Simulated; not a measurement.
**Slab bands of 2 layers of Li on Cu(111)**

Wanted: the bands of 2 layers of Li on Cu(111), and its levels against the vacuum.

Calculated with an electronic-structure code; plane-wave DFT, PBE, built-in PAW, in the first sound run; inputs show where later runs differ.

## Step 1: Set-up

The cell holds 10 atoms: 8 Cu and 2 Li. Cell: a = 2.553 Å, b = 2.553 Å, c = 36.758 Å, α = 90.0°, β = 90.0°, γ = 60.0°. Vacuum lies along c.

## Step 2: Relaxation

The structure is relaxed first, because levels and dipoles at a surface follow the positions of the outer atoms.

input.yaml

```yaml
crystal:
  lattice:
    - [2.5526554801, 0.0, 0.0]
    - [1.27632774, 2.2106644929, 0.0]
    - [0.0, 0.0, 36.758110246]
  atoms:
    - { symbol: Cu, position: [0.0, 0.0, 0.2448439253] }
    - { symbol: Cu, position: [0.3333333333, 0.3333333333, 0.3015452752] }
    - { symbol: Cu, position: [0.6666666667, 0.6666666667, 0.3582466252] }
    - { symbol: Cu, position: [0.0, 0.0, 0.4149479751] }
    - { symbol: Cu, position: [0.3333333333, 0.3333333333, 0.471649325] }
    - { symbol: Cu, position: [0.6666666667, 0.6666666667, 0.528350675] }
    - { symbol: Cu, position: [0.0, 0.0, 0.5850520249] }
    - { symbol: Cu, position: [0.3333333333, 0.3333333333, 0.6417533748] }
    - { symbol: Li, position: [0.6666666667, 0.6666666667, 0.6984547248] }
    - { symbol: Li, position: [0.0, 0.0, 0.7551560747] }
kpoints:
  mp_grid: { grid: [18, 18, 1] }
hamiltonian:
  xc: pbe
scf:
  occupations: { method: fermi_dirac, width: 0.1 }
  convergence: { dr2_threshold: 1.0e-08 }
efield:
  axis: 3
  dipole_correction: true
  ramp_position: 0.97
  ramp_width: 0.06
relax:
  f_tol: 0.01
  max_steps: 60
  constraints: [{ sites: [2, 3, 4, 5] }]
output:
  write_potential: true
  write_density: true
  volumetric_format: npy
```

Started as:

```sh
$ dft run input.yaml --threads 4 --pin off --max-ram 12288MiB --backend cpu --events-out ev --progress --plain --runs-dir out
```

Numbers of over 12 decimals in the logs are rounded to 6 here.

What it wrote:

```text
Engine: dft, x86_64-unknown-linux-gnu
Pseudopotentials: kind: paw
Pseudopotential: Cu, paw, valence charge 19, recommended cutoff 420 eV (normal), Cu.paw
Pseudopotential: Li, paw, valence charge 3, recommended cutoff 420 eV (normal), Li.paw
Functional definition: PBE
  parameter kappa = 0.804
  parameter beta = 0.066725
  exchange = pbe_x(kappa = kappa, mu = beta*pi^2/3)
  correlation = pbe_c(beta = beta)
Crystal: 10 atoms, lattice volume = 207.428 Å³
Basis set: ecut = 420 eV, 4137 PW (Γ), exchange–correlation on 36×36×500 points (8 copies of the dense FFT grid, shifted against one another)
Bands: 95, of which v1, the nominal top of the filled ones, is band 79 counted from 1 (78 counted from 0)
Symmetry: 6 space group operations
Space group: P3m1 (ITA 156), of the structure as read, at distance tolerance 5.9e-5 Å
k-points: 37 of 324 (time reversal used)
Non-local potential: Cu, projectors of the file, l = 0: 3, l = 1: 2, l = 2: 3, l = 3: 1
Non-local potential: Li, projectors of the file, l = 0: 3, l = 1: 2, l = 2: 1
PAW form: soft (Blöchl's): semilocal exchange-correlation on the pseudo side does not see the compensation charge
PAW one-centre angular grid: Cu, 590 points (default); XC on 64 Gauss nodes
PAW one-centre angular grid: Li, 110 points (default); XC on 64 Gauss nodes
Initial density: superposition of atomic densities (neutral atoms: chi_scale 0, normalization atom), corrected by the library's trained network
Initial wavefunctions: pseudopotential atomic-orbital guess
Functional: x = pbe(κ = 0.804, μ = 0.219515), c = pbe(β = 0.066725)
SCF iter   1: F=—  HF=-53409.772258 eV  |F-HF|=—  |Δ(HF+E_count)|=         —  Δρ=8.04e-3  dr2=1.24e1  ethr=1.77e-3  p=0.018 e·Å  D=1.57e-2 V/Å  ΔV_dip=-0.58 eV  dr2_dipole=1.13e1  V_vac-E_F(+/−)=3.93/4.50 eV  ⟨swp⟩=7.3  Hψ=14129  notcnv=0  defer=93
efield: sawtooth ramp at fractional position 0.9700 (set: `efield.ramp_position`, or a place that a band, a saddle search or an elastic batch's reference lends), width 0.0600; the density the first Hamiltonian is built on has a dipole p = 0.018 e·Å; the dipole correction subtracts the counter field D = 1.57e-2 V/Å, which shifts the + side's vacuum level by -0.58 eV against the − side's; the planar-averaged density in the ramp window peaks in size at 4.8e-5 e/Å³
preconditioner: auto → LDOS  [metal: Δε(μ)=0.039 eV  Ē_g=8.317 eV  σ=0.100 eV  W_gap=0.10  n_scr=30 (ndim 8)  ℏωp=24.5 eV  f_vac=0.423  D(μ)=2.94/eV (n_scr^D=18)  β→1.0]
SCF iter   2: F=—  HF=-53409.661610 eV  |F-HF|=—  |Δ(HF+E_count)|=   1.11e-1  Δρ=3.62e-3  dr2=4.64e-1  ethr=1.77e-3  p=0.032 e·Å  D=2.77e-2 V/Å  ΔV_dip=-1.02 eV  dr2_dipole=3.38e-1  V_vac-E_F(+/−)=3.79/4.81 eV  ⟨swp⟩=2.2  Hψ=4298  notcnv=0  defer=148
SCF iter   3: F=—  HF=-53409.661298 eV  |F-HF|=—  |Δ(HF+E_count)|=   3.11e-4  Δρ=3.30e-3  dr2=1.46e-2  ethr=2.93e-4  p=0.029 e·Å  D=2.53e-2 V/Å  ΔV_dip=-0.93 eV  dr2_dipole=1.56e-3  V_vac-E_F(+/−)=3.85/4.79 eV  ⟨swp⟩=2.0  Hψ=3581  notcnv=0  defer=167
SCF iter   4: F=—  HF=-53409.658402 eV  |F-HF|=—  |Δ(HF+E_count)|=   2.90e-3  Δρ=7.19e-4  dr2=8.93e-4  ethr=9.23e-6  p=0.029 e·Å  D=2.52e-2 V/Å  ΔV_dip=-0.93 eV  dr2_dipole=2.54e-6  V_vac-E_F(+/−)=3.86/4.79 eV  ⟨swp⟩=2.1  Hψ=4967  notcnv=0  defer=167
SCF iter   5: F=—  HF=-53409.658540 eV  |F-HF|=—  |Δ(HF+E_count)|=   1.37e-4  Δρ=2.45e-4  dr2=1.38e-4  ethr=5.65e-7  p=0.029 e·Å  D=2.49e-2 V/Å  ΔV_dip=-0.92 eV  dr2_dipole=4.23e-8  V_vac-E_F(+/−)=3.89/4.80 eV  ⟨swp⟩=2.1  Hψ=4943  notcnv=0  defer=167
SCF iter   6: F=—  HF=-53409.658557 eV  |F-HF|=—  |Δ(HF+E_count)|=   1.76e-5  Δρ=2.18e-4  dr2=8.52e-5  ethr=8.72e-8  p=0.028 e·Å  D=2.46e-2 V/Å  ΔV_dip=-0.90 eV  dr2_dipole=5.57e-6  V_vac-E_F(+/−)=3.90/4.80 eV  ⟨swp⟩=2.7  Hψ=5891  notcnv=0  defer=167
SCF iter   7: F=—  HF=-53409.658577 eV  |F-HF|=—  |Δ(HF+E_count)|=   1.98e-5  Δρ=6.87e-5  dr2=1.39e-5  ethr=5.39e-8  p=0.028 e·Å  D=2.43e-2 V/Å  ΔV_dip=-0.89 eV  dr2_dipole=3.22e-7  V_vac-E_F(+/−)=3.91/4.81 eV  ⟨swp⟩=2.0  Hψ=4952  notcnv=0  defer=167
SCF iter   8: F=—  HF=-53409.658576 eV  |F-HF|=—  |Δ(HF+E_count)|=   1.09e-6  Δρ=4.08e-5  dr2=3.38e-6  ethr=8.77e-9  p=0.028 e·Å  D=2.41e-2 V/Å  ΔV_dip=-0.89 eV  dr2_dipole=4.25e-9  V_vac-E_F(+/−)=3.92/4.81 eV  ⟨swp⟩=2.2  Hψ=4937  notcnv=0  defer=167
SCF iter   9: F=—  HF=-53409.658391 eV  |F-HF|=—  |Δ(HF+E_count)|=   1.85e-4  Δρ=2.86e-5  dr2=1.34e-6  ethr=2.14e-9  p=0.028 e·Å  D=2.40e-2 V/Å  ΔV_dip=-0.88 eV  dr2_dipole=4.08e-10  V_vac-E_F(+/−)=3.93/4.81 eV  ⟨swp⟩=2.1  Hψ=5157  notcnv=0  defer=145
SCF iter  10: F=—  HF=-53409.658392 eV  |F-HF|=—  |Δ(HF+E_count)|=   1.12e-6  Δρ=6.21e-6  dr2=1.66e-7  ethr=8.46e-10  p=0.027 e·Å  D=2.39e-2 V/Å  ΔV_dip=-0.88 eV  dr2_dipole=1.76e-8  V_vac-E_F(+/−)=3.93/4.81 eV  ⟨swp⟩=2.0  Hψ=4900  notcnv=0  defer=145
SCF iter  11: F=—  HF=-53409.658392 eV  |F-HF|=—  |Δ(HF+E_count)|=   3.37e-7  Δρ=3.43e-6  dr2=6.82e-8  ethr=1.05e-10  p=0.027 e·Å  D=2.39e-2 V/Å  ΔV_dip=-0.88 eV  dr2_dipole=2.05e-8  V_vac-E_F(+/−)=3.93/4.81 eV  ⟨swp⟩=2.2  Hψ=4964  notcnv=0  defer=145
SCF iter  12: F=—  HF=-53409.658392 eV  |F-HF|=—  |Δ(HF+E_count)|=   4.21e-8  Δρ=4.60e-6  dr2=2.73e-8  ethr=4.32e-11  p=0.027 e·Å  D=2.39e-2 V/Å  ΔV_dip=-0.88 eV  dr2_dipole=1.23e-9  V_vac-E_F(+/−)=3.93/4.81 eV  ⟨swp⟩=2.2  Hψ=4921  notcnv=0  defer=145
SCF iter  13: F=-53409.658392 eV  HF=-53409.658392 eV  |F-HF|=2.23e-9  |Δ(HF+E_count)|=   8.54e-9  Δρ=8.90e-7  dr2=3.27e-9  ethr=6.33e-12  p=0.027 e·Å  D=2.39e-2 V/Å  ΔV_dip=-0.88 eV  dr2_dipole=1.67e-9  V_vac-E_F(+/−)=3.93/4.81 eV  ⟨swp⟩=7.2  Hψ=24095  notcnv=0
SCF 1 converged in 13 iterations: F = -53409.658392 eV  dr2 = 3.27e-9
  greatest PAW one-centre occupation: 1.000 electrons in one spin orbital (limit 2), on the Cu atom at site 0 (counted from 0), in its partial waves of l = 0
relax step   1: F+E_penalty+E_count = -53409.65839244 eV  Δ(F+E_penalty+E_count) = +0.000e0 eV  max|allowed force component| = 6.448e-1 eV/Å  Δτ_max = 0.0000 Å  (13 SCF iters, accepted)
Initial density: handed on by an earlier stage of this run
Initial wavefunctions: those handed on with the density
iter 1 solved again at ethr=5.48e-4 eV; its pass at ethr=3.10e-3 eV (dr2=8.67e-1 eV) is discarded
SCF iter   1: F=—  HF=-53409.804320 eV  |F-HF|=—  |Δ(HF+E_count)|=         —  Δρ=4.41e-3  dr2=7.10e-1  ethr=5.48e-4  p=0.027 e·Å  D=2.39e-2 V/Å  ΔV_dip=-0.88 eV  dr2_dipole=2.00e-1  V_vac-E_F(+/−)=3.90/4.78 eV  ⟨swp⟩=1.1  Hψ=10626  notcnv=0  defer=158
[...]
relax step   3: F+E_penalty+E_count = -53409.77601935 eV  Δ(F+E_penalty+E_count) = -2.509e-2 eV  max|allowed force component| = 9.756e-2 eV/Å  Δτ_max = 0.1943 Å  (12 SCF iters, accepted)
[...]
relax step   4: F+E_penalty+E_count = -53409.78287628 eV  Δ(F+E_penalty+E_count) = -6.857e-3 eV  max|allowed force component| = 2.852e-2 eV/Å  Δτ_max = 0.1074 Å  (13 SCF iters, accepted)
SCF iter   1: F=—  HF=-53409.784021 eV  |F-HF|=—  |Δ(HF+E_count)|=         —  Δρ=1.00e-3  dr2=5.29e-3  ethr=6.03e-5  p=0.021 e·Å  D=1.82e-2 V/Å  ΔV_dip=-0.67 eV  dr2_dipole=1.89e-5  V_vac-E_F(+/−)=4.13/4.80 eV  ⟨swp⟩=3.1  Hψ=6291  notcnv=0  defer=180
efield: sawtooth ramp at fractional position 0.9700 (set: `efield.ramp_position`, or a place that a band, a saddle search or an elastic batch's reference lends), width 0.0600; the density the first Hamiltonian is built on has a dipole p = 0.021 e·Å; the dipole correction subtracts the counter field D = 1.82e-2 V/Å, which shifts the + side's vacuum level by -0.67 eV against the − side's; the planar-averaged density in the ramp window peaks in size at 4.5e-5 e/Å³
preconditioner: auto → LDOS  [metal: Δε(μ)=0.022 eV  Ē_g=8.152 eV  σ=0.100 eV  W_gap=0.05  n_scr=30 (ndim 8)  ℏωp=24.5 eV  f_vac=0.407  D(μ)=3.04/eV (n_scr^D=18)  β→1.0]
SCF iter   2: F=—  HF=-53409.783430 eV  |F-HF|=—  |Δ(HF+E_count)|=   5.91e-4  Δρ=4.38e-4  dr2=2.50e-3  ethr=3.35e-6  p=0.021 e·Å  D=1.80e-2 V/Å  ΔV_dip=-0.66 eV  dr2_dipole=1.03e-3  V_vac-E_F(+/−)=4.15/4.81 eV  ⟨swp⟩=2.0  Hψ=5840  notcnv=0  defer=177
SCF iter   3: F=—  HF=-53409.783340 eV  |F-HF|=—  |Δ(HF+E_count)|=   9.01e-5  Δρ=4.37e-4  dr2=3.52e-4  ethr=1.58e-6  p=0.021 e·Å  D=1.80e-2 V/Å  ΔV_dip=-0.66 eV  dr2_dipole=8.21e-5  V_vac-E_F(+/−)=4.14/4.80 eV  ⟨swp⟩=2.0  Hψ=4698  notcnv=0  defer=177
SCF iter   4: F=—  HF=-53409.783335 eV  |F-HF|=—  |Δ(HF+E_count)|=   5.25e-6  Δρ=4.33e-4  dr2=2.69e-4  ethr=2.23e-7  p=0.021 e·Å  D=1.81e-2 V/Å  ΔV_dip=-0.66 eV  dr2_dipole=6.02e-6  V_vac-E_F(+/−)=4.14/4.80 eV  ⟨swp⟩=2.6  Hψ=6207  notcnv=0  defer=177
SCF iter   5: F=—  HF=-53409.783297 eV  |F-HF|=—  |Δ(HF+E_count)|=   3.82e-5  Δρ=1.11e-4  dr2=2.25e-5  ethr=1.70e-7  p=0.021 e·Å  D=1.81e-2 V/Å  ΔV_dip=-0.66 eV  dr2_dipole=1.41e-6  V_vac-E_F(+/−)=4.14/4.80 eV  ⟨swp⟩=2.0  Hψ=4539  notcnv=0  defer=177
SCF iter   6: F=—  HF=-53409.783284 eV  |F-HF|=—  |Δ(HF+E_count)|=   1.24e-5  Δρ=4.60e-5  dr2=3.59e-6  ethr=1.42e-8  p=0.021 e·Å  D=1.81e-2 V/Å  ΔV_dip=-0.67 eV  dr2_dipole=2.21e-8  V_vac-E_F(+/−)=4.14/4.80 eV  ⟨swp⟩=2.1  Hψ=5049  notcnv=0  defer=177
SCF iter   7: F=—  HF=-53409.783098 eV  |F-HF|=—  |Δ(HF+E_count)|=   1.86e-4  Δρ=1.08e-5  dr2=2.29e-7  ethr=2.27e-9  p=0.021 e·Å  D=1.81e-2 V/Å  ΔV_dip=-0.67 eV  dr2_dipole=9.44e-9  V_vac-E_F(+/−)=4.14/4.80 eV  ⟨swp⟩=2.0  Hψ=5068  notcnv=0  defer=177
SCF iter   8: F=—  HF=-53409.783098 eV  |F-HF|=—  |Δ(HF+E_count)|=   1.05e-7  Δρ=6.86e-6  dr2=9.39e-8  ethr=1.45e-10  p=0.021 e·Å  D=1.81e-2 V/Å  ΔV_dip=-0.67 eV  dr2_dipole=6.36e-9  V_vac-E_F(+/−)=4.14/4.80 eV  ⟨swp⟩=2.3  Hψ=6230  notcnv=0  defer=177
SCF iter   9: F=—  HF=-53409.783098 eV  |F-HF|=—  |Δ(HF+E_count)|=   1.60e-8  Δρ=3.38e-6  dr2=3.07e-8  ethr=5.94e-11  p=0.021 e·Å  D=1.81e-2 V/Å  ΔV_dip=-0.67 eV  dr2_dipole=3.14e-9  V_vac-E_F(+/−)=4.14/4.80 eV  ⟨swp⟩=2.0  Hψ=4847  notcnv=0  defer=177
SCF iter  10: F=-53409.783098 eV  HF=-53409.783098 eV  |F-HF|=4.73e-10  |Δ(HF+E_count)|=  1.96e-10  Δρ=1.18e-6  dr2=5.75e-9  ethr=6.33e-12  p=0.021 e·Å  D=1.81e-2 V/Å  ΔV_dip=-0.67 eV  dr2_dipole=7.73e-11  V_vac-E_F(+/−)=4.14/4.80 eV  ⟨swp⟩=7.4  Hψ=23663  notcnv=0
SCF 5 converged in 10 iterations: F = -53409.783098 eV  dr2 = 5.75e-9
relax step   5: F+E_penalty+E_count = -53409.78309812 eV  Δ(F+E_penalty+E_count) = -2.218e-4 eV  max|allowed force component| = 9.408e-3 eV/Å  Δτ_max = 0.0188 Å  (10 SCF iters, accepted)
NSCF: frozen V_eff on 37 k-points
the band table was solved once a step of the walk had ended and its energy, with any forces and stress, was formed, with the checks that follow a solve (17262 applications of the Hamiltonian). They found nothing against the state; the energy, forces and stress were not computed again (output.eigenvalues in the input reference)
WARN: The output density's exchange-correlation potential varies sharply where the density is thin. Do not read a vacuum level from v_tot or v_xc, or from such a field of the output density. On a cell that repeats whose density bears no net charge and no dipole along the vacuum's axis use v_es (v_loc + v_h of the components); under efield.dipole_correction with no amplitude use v_es + v_field, which holds any externa [...]
SCF converged after 10 iterations
Free energy (F): -53409.783098 eV
Harris-Foulkes:  -53409.783098 eV  (|F-HF|=4.73e-10)
Internal energy: -53409.679128 eV  (E = F + TS)
E sigma→0 (E₀):  -53409.731113 eV
Entropy (-TS):   -0.103971 eV (-10.397 meV/atom)
Fermi energy:    6.192667 eV
Dipole field:    D = 0.018123 V/Å  (p = 0.020775 e·Å, saw-weighted, corrected)
Work function:   Φ+ = 4.1371 eV   Φ− = 4.8032 eV
Levels:          The Fermi level and band energies are counted from a zero that moves with the ramp; work functions are not
--- Per-component energies (eV) ---
  E_band       = -4628.726043
  E_kinetic    = 2444.118268
  E_local      = -692848.806982  (includes V_loc(G=0)·N_el)
  E_nonlocal   = 3053.363183
  E_hartree    = 343655.108180
  E_xc         = -736.616221
  E_vxc        = -950.446700  (∫ρ·V_xc dr)
  E_paw        = -13346.201380  (= ΣΔE_a)
  E_vpaw       = -3641.951274  (= ΣTr[D̂ρ^β])
  E_aug_tail   = 0.002262  (compensation charges beyond the density's cutoff)
  E_efield     = 0.000188  (sawtooth field / dipole correction)
  E_vefield    = 4.784686  (∫n·V_field dr)
  E_ewald      = 304369.353374
  E_smearing   = -0.103971  (= −TS)
  E_closure    = 0.000000  (closes the sum)
  Σ components = -53409.783098   (vs F -53409.783098, Δ=0.00e0)
--- Forces (eV/Å), atoms counted from 1 ---
  atom   1  Cu     0.00000000    -0.00000000    -0.00002031
  atom   2  Cu     0.00000000    -0.00000000     0.00013054
  atom   3  Cu    -0.00000000     0.00000000    -0.06334992
  atom   4  Cu     0.00000000     0.00000000    -0.01791827
  atom   5  Cu     0.00000000    -0.00000000     0.01091274
  atom   6  Cu     0.00000000    -0.00000000     0.07594351
  atom   7  Cu    -0.00000000    -0.00000000    -0.00940786
  atom   8  Cu    -0.00000000     0.00000000     0.00092363
  atom   9  Li    -0.00000000     0.00000000     0.00176756
  atom  10  Li     0.00000000     0.00000000     0.00105749
  max |Σ_I F_I| component: 3.91e-5 eV/Å
--- Band table (eV; the first three rows and the last of 37) ---
  k-point 0: bands = [... 75 lower, 4.2313, 4.3810, 4.3810, 4.5108, 4.5108, 4.5784, 4.5970, 4.5970, ... 12 higher]
  k-point 1: bands = [... 75 lower, 4.2341, 4.3261, 4.3830, 4.4337, 4.5130, 4.5985, 4.6302, 5.0737, ... 12 higher]
  k-point 2: bands = [... 75 lower, 4.2405, 4.3019, 4.3876, 4.5188, 4.5906, 4.6027, 5.0310, 5.5385, ... 12 higher]
  k-point 36: bands = [... 75 lower, 9.1679, 9.4948, 9.5045, 9.5072, 9.5905, 9.6490, 9.6623, 9.7777, ... 12 higher]
--- Relaxed structure (5 steps of the walk, 5 accepted, 0 SCFs on fresh bases) ---
  F+E_penalty+E_count = -53409.78309812 eV   max|allowed force component| = 9.408e-3 eV/Å
  atoms:
    - { symbol: Cu, position: [-3.2892260254125586e-19, 1.644613012706288e-19, 0.244535] }
    - { symbol: Cu, position: [0.333333, 0.333333, 0.301264] }
    - { symbol: Cu, position: [0.666667, 0.666667, 0.3582466252] }
    - { symbol: Cu, position: [0.0, 0.0, 0.4149479751] }
    - { symbol: Cu, position: [0.333333, 0.333333, 0.471649] }
    - { symbol: Cu, position: [0.666667, 0.666667, 0.528350675] }
    - { symbol: Cu, position: [5.181079718700208e-19, -2.590539859350156e-19, 0.585538] }
    - { symbol: Cu, position: [0.333333, 0.333333, 0.643165] }
    - { symbol: Li, position: [0.666667, 0.666667, 0.701502] }
    - { symbol: Li, position: [1.4941957826455844e-17, -7.470978913227927e-18, 0.769175] }
```

It took 96 s on 4 threads of Intel Xeon Platinum 8259CL at 2.50GHz (Skylake/Cascade Lake), shared host; peak memory 1.1 GiB; 6.1 min of CPU time.

Step by step:

```
step  energy less that of the first step (eV)  largest force component (eV/Å)
   1                                   0.0000                          0.6448
   2                                  -0.0925                          0.2183
   3                                  -0.1176                          0.0976
   4                                  -0.1245                          0.0285
   5                                  -0.1247                          0.0094
```

The run keeps the 6 symmetry operations that it works with, so distortions that break them were not tested.

The atoms that moved most (Å):

```
atom     dx     dy      dz  length
Li10  0.000  0.000   0.515   0.515
 Li9  0.000  0.000   0.112   0.112
 Cu8  0.000  0.000   0.052   0.052
 Cu7  0.000  0.000   0.018   0.018
 Cu1  0.000  0.000  -0.011   0.011
 Cu2  0.000  0.000  -0.010   0.010
```

This step gave:

```
energy at zero smearing        : -53409.7311 eV
work function, upper face      : 4.137 eV
work function, lower face      : 4.803 eV
dipole along the normal        : 0.02078 e·Å
step between the vacuum levels : -0.6662 eV
```

The relaxation took 5 steps and lowered the energy by 0.12 eV; the largest force on the free atoms ends at 0.0094 eV/Å.

The work function of the upper face is 4.14 eV.

(Part 1 of 3 ends here.)

[Logs are printed without paths, hosts, clocks, repeated set-up lines and the standing remarks that a program may print on its own settings, such as how far it seeks lower states.]

[Hosts, paths, dates, database ids (printed as entryN), source tags and the programs' standing remarks are cut or masked in the printed files.]

[Maps of the electrostatic potential energy from the program leave out the sawtooth potential of an applied field or a dipole correction, so their vacuum need not be flat; planar profiles and work functions include it.]
